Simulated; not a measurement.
# Simulated STM of W(100)-(2x1)-Te, hollow site

What would an STM show on W(100)-(2x1)-Te, hollow site at several biases?

Calculated with an electronic-structure code; plane-wave DFT, PBE-D3(BJ), built-in PAW, in the first sound run; inputs show where later runs differ.

### 1. The starting structure

The cell holds 11 atoms: 10 W and 1 Te. Cell: a = 6.320 Å, b = 3.160 Å, c = 25.410 Å, α = 90.0°, β = 90.0°, γ = 90.0°. Vacuum lies along c.

### 2. Relaxation

The structure is relaxed first, because levels and dipoles at a surface follow the positions of the outer atoms.

File input.yaml:

```yaml
crystal:
  lattice:
    - [6.32, 0.0, 0.0]
    - [0.0, 3.16, 0.0]
    - [0.0, 0.0, 25.4097846779]
  atoms:
    - { symbol: W, position: [0.0, 0.0, 0.3345168055] }
    - { symbol: W, position: [0.5, 0.0, 0.3345168055] }
    - { symbol: W, position: [0.25, 0.5, 0.3966975765] }
    - { symbol: W, position: [0.75, 0.5, 0.3966975765] }
    - { symbol: W, position: [0.0, 0.0, 0.4588783474] }
    - { symbol: W, position: [0.5, 0.0, 0.4588783474] }
    - { symbol: W, position: [0.25, 0.5, 0.5210591183] }
    - { symbol: W, position: [0.75, 0.5, 0.5210591183] }
    - { symbol: W, position: [0.0, 0.0, 0.5832398892] }
    - { symbol: W, position: [0.5, 0.0, 0.5832398892] }
    - { symbol: Te, position: [0.25, 0.5, 0.6654831945] }
kpoints:
  mp_grid: { grid: [5, 9, 1] }
hamiltonian:
  xc: pbe
  dispersion: d3bj
scf:
  occupations: { method: fermi_dirac, width: 0.1 }
  convergence: { dr2_threshold: 1.0e-08 }
efield:
  axis: 3
  dipole_correction: true
  ramp_position: 0.97
  ramp_width: 0.06
relax:
  f_tol: 0.015
  max_steps: 90
  constraints: [{ sites: [0, 1, 2, 3] }]
output:
  write_potential: true
  write_density: true
  volumetric_format: npy
```

Command:

```console
dft run input.yaml --threads 4 --pin off --max-ram 6144MiB --backend cpu --events-out ev --progress --plain --runs-dir out
```

Numbers of over 12 decimals in the logs are rounded to 6 here.

Output:

```text
Engine: dft, x86_64-unknown-linux-gnu
Pseudopotentials: kind: paw
Pseudopotential: W, paw, valence charge 14, recommended cutoff 420 eV (normal), W.paw
Pseudopotential: Te, paw, valence charge 16, recommended cutoff 420 eV (normal), Te.paw
Functional definition: PBE
  parameter kappa = 0.804
  parameter beta = 0.066725
  exchange = pbe_x(kappa = kappa, mu = beta*pi^2/3)
  correlation = pbe_c(beta = beta)
Crystal: 11 atoms, lattice volume = 507.464 Å³
Basis set: ecut = 420 eV, 9939 PW (Γ), exchange–correlation on 90×48×360 points (8 copies of the dense FFT grid, shifted against one another)
Bands: 94, of which v1, the nominal top of the filled ones, is band 78 counted from 1 (77 counted from 0)
Symmetry: 4 space group operations
Space group: Pmm2 (ITA 25), of the structure as read, at distance tolerance 8.0e-5 Å
k-points: 15 of 45
Non-local potential: W, projectors of the file, l = 0: 3, l = 1: 2, l = 2: 2, l = 3: 1
Non-local potential: Te, projectors of the file, l = 0: 2, l = 1: 2, l = 2: 2, l = 3: 2
PAW form: soft (Blöchl's): semilocal exchange-correlation on the pseudo side does not see the compensation charge
PAW one-centre angular grid: W, 590 points (default); XC on 64 Gauss nodes
PAW one-centre angular grid: Te, 590 points (default); XC on 64 Gauss nodes
Initial density: superposition of atomic densities (neutral atoms: chi_scale 0, normalization atom), corrected by the library's trained network
Initial wavefunctions: pseudopotential atomic-orbital guess
Functional: x = pbe(κ = 0.804, μ = 0.219515), c = pbe(β = 0.066725)
SCF iter   1: F=—  HF=-110825.655343 eV  |F-HF|=—  |Δ(HF+E_count)|=         —  Δρ=5.62e-3  dr2=3.64e-1  ethr=1.77e-3  p=0.019 e·Å  D=6.94e-3 V/Å  ΔV_dip=-0.18 eV  dr2_dipole=5.11e-2  V_vac-E_F(+/−)=4.12/4.30 eV  ⟨swp⟩=9.7  Hψ=6906  notcnv=0
efield: sawtooth ramp at fractional position 0.9700 (set: `efield.ramp_position`, or a place that a band, a saddle search or an elastic batch's reference lends), width 0.0600; the density the first Hamiltonian is built on has a dipole p = 0.019 e·Å; the dipole correction subtracts the counter field D = 6.94e-3 V/Å, which shifts the + side's vacuum level by -0.18 eV against the − side's; the planar-averaged density in the ramp window peaks in size at 2.5e-5 e/Å³
preconditioner: auto → LDOS  [metal: Δε(μ)=0.029 eV  Ē_g=4.741 eV  σ=0.100 eV  W_gap=0.07  n_scr=100 (ndim 8)  ℏωp=13.4 eV  f_vac=0.553  D(μ)=11.24/eV (n_scr^D=50)  β→1.0]
SCF iter   2: F=—  HF=-110825.645075 eV  |F-HF|=—  |Δ(HF+E_count)|=   1.03e-2  Δρ=4.30e-3  dr2=2.15e-1  ethr=2.33e-4  p=0.000 e·Å  D=3.00e-5 V/Å  ΔV_dip=-0.00 eV  dr2_dipole=3.38e-5  V_vac-E_F(+/−)=4.26/4.26 eV  ⟨swp⟩=2.5  Hψ=2363  notcnv=0
SCF iter   3: F=—  HF=-110825.618618 eV  |F-HF|=—  |Δ(HF+E_count)|=   2.65e-2  Δρ=1.03e-3  dr2=1.38e-2  ethr=1.38e-4  p=0.003 e·Å  D=1.12e-3 V/Å  ΔV_dip=-0.03 eV  dr2_dipole=1.04e-3  V_vac-E_F(+/−)=4.23/4.26 eV  ⟨swp⟩=2.6  Hψ=2123  notcnv=0
SCF iter   4: F=—  HF=-110825.617973 eV  |F-HF|=—  |Δ(HF+E_count)|=   6.44e-4  Δρ=2.42e-4  dr2=4.85e-4  ethr=8.82e-6  p=0.002 e·Å  D=6.76e-4 V/Å  ΔV_dip=-0.02 eV  dr2_dipole=9.52e-6  V_vac-E_F(+/−)=4.24/4.26 eV  ⟨swp⟩=2.5  Hψ=1965  notcnv=0
SCF iter   5: F=—  HF=-110825.618024 eV  |F-HF|=—  |Δ(HF+E_count)|=   5.08e-5  Δρ=8.53e-5  dr2=4.14e-5  ethr=3.11e-7  p=0.001 e·Å  D=4.95e-4 V/Å  ΔV_dip=-0.01 eV  dr2_dipole=1.42e-6  V_vac-E_F(+/−)=4.24/4.25 eV  ⟨swp⟩=2.7  Hψ=2067  notcnv=0
SCF iter   6: F=—  HF=-110825.618061 eV  |F-HF|=—  |Δ(HF+E_count)|=   3.72e-5  Δρ=3.83e-5  dr2=1.17e-5  ethr=2.65e-8  p=0.002 e·Å  D=5.78e-4 V/Å  ΔV_dip=-0.01 eV  dr2_dipole=4.08e-7  V_vac-E_F(+/−)=4.24/4.25 eV  ⟨swp⟩=3.5  Hψ=2799  notcnv=0
SCF iter   7: F=—  HF=-110825.618024 eV  |F-HF|=—  |Δ(HF+E_count)|=   3.74e-5  Δρ=9.46e-6  dr2=7.44e-7  ethr=7.48e-9  p=0.002 e·Å  D=6.05e-4 V/Å  ΔV_dip=-0.02 eV  dr2_dipole=9.18e-8  V_vac-E_F(+/−)=4.24/4.25 eV  ⟨swp⟩=2.1  Hψ=1897  notcnv=0
SCF iter   8: F=—  HF=-110825.618025 eV  |F-HF|=—  |Δ(HF+E_count)|=   8.16e-7  Δρ=3.11e-6  dr2=1.12e-7  ethr=4.77e-10  p=0.002 e·Å  D=6.33e-4 V/Å  ΔV_dip=-0.02 eV  dr2_dipole=8.43e-9  V_vac-E_F(+/−)=4.24/4.25 eV  ⟨swp⟩=2.8  Hψ=2600  notcnv=0
SCF iter   9: F=—  HF=-110825.618025 eV  |F-HF|=—  |Δ(HF+E_count)|=   7.17e-8  Δρ=1.31e-6  dr2=2.14e-8  ethr=7.17e-11  p=0.002 e·Å  D=6.50e-4 V/Å  ΔV_dip=-0.02 eV  dr2_dipole=5.27e-11  V_vac-E_F(+/−)=4.24/4.25 eV  ⟨swp⟩=2.7  Hψ=2620  notcnv=0
SCF iter  10: F=-110825.618025 eV  HF=-110825.618025 eV  |F-HF|=1.06e-9  |Δ(HF+E_count)|=   1.19e-8  Δρ=4.91e-7  dr2=4.14e-9  ethr=6.41e-12  p=0.002 e·Å  D=6.58e-4 V/Å  ΔV_dip=-0.02 eV  dr2_dipole=7.75e-13  V_vac-E_F(+/−)=4.24/4.25 eV  ⟨swp⟩=10.8  Hψ=10170  notcnv=0
SCF 1 converged in 10 iterations: F = -110825.618025 eV  dr2 = 4.14e-9
  greatest PAW one-centre occupation: 1.000 electrons in one spin orbital (limit 2), on the W atom at site 1 (counted from 0), in its partial waves of l = 0
relax step   1: F+E_penalty+E_count = -110825.61802497 eV  Δ(F+E_penalty+E_count) = +0.000e0 eV  max|allowed force component| = 1.378e0 eV/Å  Δτ_max = 0.0000 Å  (10 SCF iters, accepted)
Initial density: handed on by an earlier stage of this run
Initial wavefunctions: those handed on with the density
iter 1 solved again at ethr=1.72e-3 eV; its pass at ethr=3.10e-3 eV (dr2=2.68e0 eV) is discarded
SCF iter   1: F=—  HF=-110825.952437 eV  |F-HF|=—  |Δ(HF+E_count)|=         —  Δρ=8.10e-3  dr2=2.74e0  ethr=1.72e-3  p=0.002 e·Å  D=6.58e-4 V/Å  ΔV_dip=-0.02 eV  dr2_dipole=7.17e-1  V_vac-E_F(+/−)=4.26/4.28 eV  ⟨swp⟩=1.0  Hψ=5347  notcnv=0
efield: sawtooth ramp at fractional position 0.9700 (set: `efield.ramp_position`, or a place that a band, a saddle search or an elastic batch's reference lends), width 0.0600; the density the first Hamiltonian is built on has a dipole p = 0.002 e·Å; the dipole correction subtracts the counter field D = 6.58e-4 V/Å, which shifts the + side's vacuum level by -0.02 eV against the − side's; the planar-averaged density in the ramp window peaks in size at 3.3e-6 e/Å³
preconditioner: auto → LDOS  [metal: Δε(μ)=0.026 eV  Ē_g=4.829 eV  σ=0.100 eV  W_gap=0.06  n_scr=100 (ndim 8)  ℏωp=13.4 eV  f_vac=0.559  D(μ)=11.04/eV (n_scr^D=42)  β→1.0]
SCF iter   2: F=—  HF=-110825.876637 eV  |F-HF|=—  |Δ(HF+E_count)|=   7.58e-2  Δρ=2.77e-3  dr2=1.10e-1  ethr=1.72e-3  p=0.005 e·Å  D=1.94e-3 V/Å  ΔV_dip=-0.05 eV  dr2_dipole=1.74e-4  V_vac-E_F(+/−)=4.21/4.26 eV  ⟨swp⟩=2.6  Hψ=2138  notcnv=0
[...]
SCF iter   8: F=—  HF=-110825.901715 eV  |F-HF|=—  |Δ(HF+E_count)|=   1.65e-7  Δρ=2.48e-6  dr2=9.69e-8  ethr=4.36e-10  p=0.008 e·Å  D=2.86e-3 V/Å  ΔV_dip=-0.07 eV  dr2_dipole=1.70e-8  V_vac-E_F(+/−)=4.20/4.27 eV  ⟨swp⟩=2.5  Hψ=2176  notcnv=0
SCF iter   9: F=-110825.901716 eV  HF=-110825.901716 eV  |F-HF|=1.10e-8  |Δ(HF+E_count)|=   8.24e-8  Δρ=9.34e-7  dr2=8.32e-9  ethr=6.41e-12  p=0.008 e·Å  D=2.86e-3 V/Å  ΔV_dip=-0.07 eV  dr2_dipole=1.04e-11  V_vac-E_F(+/−)=4.20/4.27 eV  ⟨swp⟩=9.2  Hψ=11352  notcnv=0
SCF 3 converged in 9 iterations: F = -110825.901716 eV  dr2 = 8.32e-9
relax step   3: F+E_penalty+E_count = -110825.90171553 eV  Δ(F+E_penalty+E_count) = -4.229e-2 eV  max|allowed force component| = 1.993e-1 eV/Å  Δτ_max = 0.1473 Å  (9 SCF iters, accepted)
[...]
relax step   4: F+E_penalty+E_count = -110825.92047619 eV  Δ(F+E_penalty+E_count) = -1.876e-2 eV  max|allowed force component| = 4.918e-2 eV/Å  Δτ_max = 0.0615 Å  (9 SCF iters, accepted)
SCF iter   1: F=—  HF=-110825.921222 eV  |F-HF|=—  |Δ(HF+E_count)|=         —  Δρ=5.25e-4  dr2=2.46e-3  ethr=3.66e-5  p=0.007 e·Å  D=2.43e-3 V/Å  ΔV_dip=-0.06 eV  dr2_dipole=2.56e-5  V_vac-E_F(+/−)=4.20/4.27 eV  ⟨swp⟩=2.0  Hψ=2369  notcnv=0
efield: sawtooth ramp at fractional position 0.9700 (set: `efield.ramp_position`, or a place that a band, a saddle search or an elastic batch's reference lends), width 0.0600; the density the first Hamiltonian is built on has a dipole p = 0.007 e·Å; the dipole correction subtracts the counter field D = 2.43e-3 V/Å, which shifts the + side's vacuum level by -0.06 eV against the − side's; the planar-averaged density in the ramp window peaks in size at 1.7e-6 e/Å³
preconditioner: auto → LDOS  [metal: Δε(μ)=0.036 eV  Ē_g=4.863 eV  σ=0.100 eV  W_gap=0.09  n_scr=100 (ndim 8)  ℏωp=13.4 eV  f_vac=0.562  D(μ)=10.62/eV (n_scr^D=40)  β→1.0]
SCF iter   2: F=—  HF=-110825.921052 eV  |F-HF|=—  |Δ(HF+E_count)|=   1.70e-4  Δρ=2.86e-4  dr2=1.46e-3  ethr=1.57e-6  p=0.006 e·Å  D=2.22e-3 V/Å  ΔV_dip=-0.06 eV  dr2_dipole=1.15e-8  V_vac-E_F(+/−)=4.21/4.27 eV  ⟨swp⟩=2.8  Hψ=2217  notcnv=0
SCF iter   3: F=—  HF=-110825.920912 eV  |F-HF|=—  |Δ(HF+E_count)|=   1.40e-4  Δρ=8.55e-5  dr2=1.28e-4  ethr=9.35e-7  p=0.006 e·Å  D=2.17e-3 V/Å  ΔV_dip=-0.06 eV  dr2_dipole=7.07e-7  V_vac-E_F(+/−)=4.21/4.27 eV  ⟨swp⟩=2.2  Hψ=1943  notcnv=0
SCF iter   4: F=—  HF=-110825.920897 eV  |F-HF|=—  |Δ(HF+E_count)|=   1.49e-5  Δρ=1.32e-5  dr2=1.83e-6  ethr=8.18e-8  p=0.006 e·Å  D=2.19e-3 V/Å  ΔV_dip=-0.06 eV  dr2_dipole=3.30e-8  V_vac-E_F(+/−)=4.21/4.27 eV  ⟨swp⟩=3.0  Hψ=2268  notcnv=0
SCF iter   5: F=—  HF=-110825.920871 eV  |F-HF|=—  |Δ(HF+E_count)|=   2.55e-5  Δρ=4.29e-6  dr2=1.94e-7  ethr=1.17e-9  p=0.006 e·Å  D=2.18e-3 V/Å  ΔV_dip=-0.06 eV  dr2_dipole=1.96e-9  V_vac-E_F(+/−)=4.21/4.27 eV  ⟨swp⟩=3.2  Hψ=2817  notcnv=0
SCF iter   6: F=—  HF=-110825.920871 eV  |F-HF|=—  |Δ(HF+E_count)|=   1.19e-7  Δρ=1.79e-6  dr2=5.54e-8  ethr=1.25e-10  p=0.006 e·Å  D=2.18e-3 V/Å  ΔV_dip=-0.06 eV  dr2_dipole=2.20e-10  V_vac-E_F(+/−)=4.21/4.27 eV  ⟨swp⟩=2.7  Hψ=2561  notcnv=0
SCF iter   7: F=-110825.920871 eV  HF=-110825.920871 eV  |F-HF|=6.69e-9  |Δ(HF+E_count)|=   5.91e-9  Δρ=5.19e-7  dr2=2.07e-9  ethr=6.41e-12  p=0.006 e·Å  D=2.18e-3 V/Å  ΔV_dip=-0.06 eV  dr2_dipole=7.51e-12  V_vac-E_F(+/−)=4.21/4.27 eV  ⟨swp⟩=9.1  Hψ=10818  notcnv=0
SCF 5 converged in 7 iterations: F = -110825.920871 eV  dr2 = 2.07e-9
  greatest PAW one-centre occupation: 1.000 electrons in one spin orbital (limit 2), on the W atom at site 0 (counted from 0), in its partial waves of l = 0
relax step   5: F+E_penalty+E_count = -110825.92087137 eV  Δ(F+E_penalty+E_count) = -3.952e-4 eV  max|allowed force component| = 9.353e-3 eV/Å  Δτ_max = 0.0081 Å  (7 SCF iters, accepted)
NSCF: frozen V_eff on 15 k-points
the band table was solved once a step of the walk had ended and its energy, with any forces and stress, was formed, with the checks that follow a solve (6514 applications of the Hamiltonian). They found nothing against the state; the energy, forces and stress were not computed again (output.eigenvalues in the input reference)
WARN: The output density's exchange-correlation potential varies sharply where the density is thin. Do not read a vacuum level from v_tot or v_xc, or from such a field of the output density. On a cell that repeats whose density bears no net charge and no dipole along the vacuum's axis use v_es (v_loc + v_h of the components); under efield.dipole_correction with no amplitude use v_es + v_field, which holds any externa [...]
SCF converged after 7 iterations
Free energy (F): -110825.920871 eV
Harris-Foulkes:  -110825.920871 eV  (|F-HF|=6.69e-9)
Internal energy: -110825.576344 eV  (E = F + TS)
E sigma→0 (E₀):  -110825.748608 eV
Entropy (-TS):   -0.344528 eV (-31.321 meV/atom)
Fermi energy:    5.071033 eV
Dipole field:    D = 0.002173 V/Å  (p = 0.006093 e·Å, saw-weighted, corrected)
Work function:   Φ+ = 4.2099 eV   Φ− = 4.2651 eV
Levels:          The Fermi level and band energies are counted from a zero that moves with the ramp; work functions are not
--- Per-component energies (eV) ---
  E_band       = -3563.396644
  E_kinetic    = 4666.829807
  E_local      = -201894.363497  (includes V_loc(G=0)·N_el)
  E_nonlocal   = -296.432908
  E_hartree    = 99035.032960
  E_xc         = -2783.323477
  E_vxc        = -2478.411773  (∫ρ·V_xc dr)
  E_paw        = -90288.673009  (= ΣΔE_a)
  E_vpaw       = -1631.272399  (= ΣTr[D̂ρ^β])
  E_aug_tail   = -0.000768  (compensation charges beyond the density's cutoff)
  E_efield     = 0.000007  (sawtooth field / dipole correction)
  E_vefield    = 0.186515  (∫n·V_field dr)
  E_ewald      = 80740.723176
  E_disp       = -5.368634  (pairwise vdW)
  E_smearing   = -0.344528  (= −TS)
  E_closure    = 0.000000  (closes the sum)
  Σ components = -110825.920871   (vs F -110825.920871, Δ=0.00e0)
--- Forces (eV/Å), atoms counted from 1 ---
  atom   1  W      0.06367423     0.00000000     1.38112917
  atom   2  W     -0.06367423     0.00000000     1.38112917
  atom   3  W     -0.00000000     0.00000000    -1.47072277
  atom   4  W     -0.00000000     0.00000000    -1.28260762
  atom   5  W      0.00467020     0.00000000    -0.00935317
  atom   6  W     -0.00467020     0.00000000    -0.00935317
  atom   7  W      0.00000000     0.00000000     0.00409170
  atom   8  W      0.00000000     0.00000000     0.00304394
  atom   9  W      0.00213106     0.00000000     0.00013312
  atom  10  W     -0.00213106     0.00000000     0.00013312
  atom  11  Te     0.00000000     0.00000000     0.00233020
  max |Σ_I F_I| component: 4.63e-5 eV/Å
--- Band table (eV; the first three rows and the last of 15) ---
  k-point 0: bands = [... 74 lower, 4.7029, 4.7314, 4.7677, 4.8307, 5.0908, 5.1244, 5.1405, 5.2755, ... 12 higher]
  k-point 1: bands = [... 74 lower, 4.5724, 4.6423, 4.8248, 4.9582, 5.0521, 5.2537, 5.2570, 5.6384, ... 12 higher]
  k-point 2: bands = [... 74 lower, 4.3538, 4.3580, 4.4437, 4.9457, 5.1917, 5.5408, 5.6592, 5.8034, ... 12 higher]
  k-point 14: bands = [... 74 lower, 4.2715, 4.6338, 4.7888, 5.0510, 5.1841, 5.4125, 5.9616, 6.1092, ... 12 higher]
--- Relaxed structure (5 steps of the walk, 5 accepted, 0 SCFs on fresh bases) ---
  F+E_penalty+E_count = -110825.92087137 eV   max|allowed force component| = 9.353e-3 eV/Å
  atoms:
    - { symbol: W, position: [0.0, 0.0, 0.3345168055] }
    - { symbol: W, position: [0.500000, 0.0, 0.3345168055] }
    - { symbol: W, position: [0.250000, 0.500000, 0.396698] }
    - { symbol: W, position: [0.75, 0.500000, 0.396698] }
    - { symbol: W, position: [-0.00237066, 0.0, 0.458383] }
    - { symbol: W, position: [0.502371, 0.0, 0.458383] }
    - { symbol: W, position: [0.250000, 0.500000, 0.519413] }
    - { symbol: W, position: [0.75, 0.500000, 0.522901] }
    - { symbol: W, position: [0.012765, 0.0, 0.580170] }
    - { symbol: W, position: [0.487235, 0.0, 0.580170] }
    - { symbol: Te, position: [0.250000, 0.500000, 0.654754] }
```

Wall time 67 s (4 threads of Intel Xeon 6975P-C (Granite Rapids), shared host); peak memory 1.5 GiB.

The steps of the relaxation:

```tsv
step	energy less that of the first step (eV)	largest force component (eV/Å)
1	0.0000	1.3775
2	-0.2414	0.8447
3	-0.2837	0.1993
4	-0.3025	0.0492
5	-0.3028	0.0094
```

The run keeps the 4 symmetry operations that it works with, so distortions that break them were not tested.

The atoms that moved most (Å):

```tsv
atom	dx	dy	dz	length
Te11	0.000	0.000	-0.273	0.273
W10	-0.081	0.000	-0.078	0.112
W9	0.081	0.000	-0.078	0.112
W8	0.000	0.000	0.047	0.047
W7	0.000	0.000	-0.042	0.042
W5	-0.015	0.000	-0.013	0.020
W6	0.015	0.000	-0.013	0.020
```

Numbers from this step:

```yaml
energy_at_zero_smearing: -110825.7486 eV
work_function_upper_face: 4.210 eV
work_function_lower_face: 4.265 eV
dipole_along_the_normal: 0.006093 e·Å
step_between_the_vacuum_levels: -0.05521 eV
```

The relaxation took 5 steps and lowered the energy by 0.30 eV; the largest force on the free atoms ends at 0.0094 eV/Å.

The work function of the upper face is 4.21 eV.

[end of part 1 of 3]

[Logs are printed without paths, hosts, clocks, repeated set-up lines and the standing remarks that a program may print on its own settings, such as how far it seeks lower states.]

[Hosts, paths, dates, database ids (printed as entryN), source tags and the programs' standing remarks are cut or masked in the printed files.]
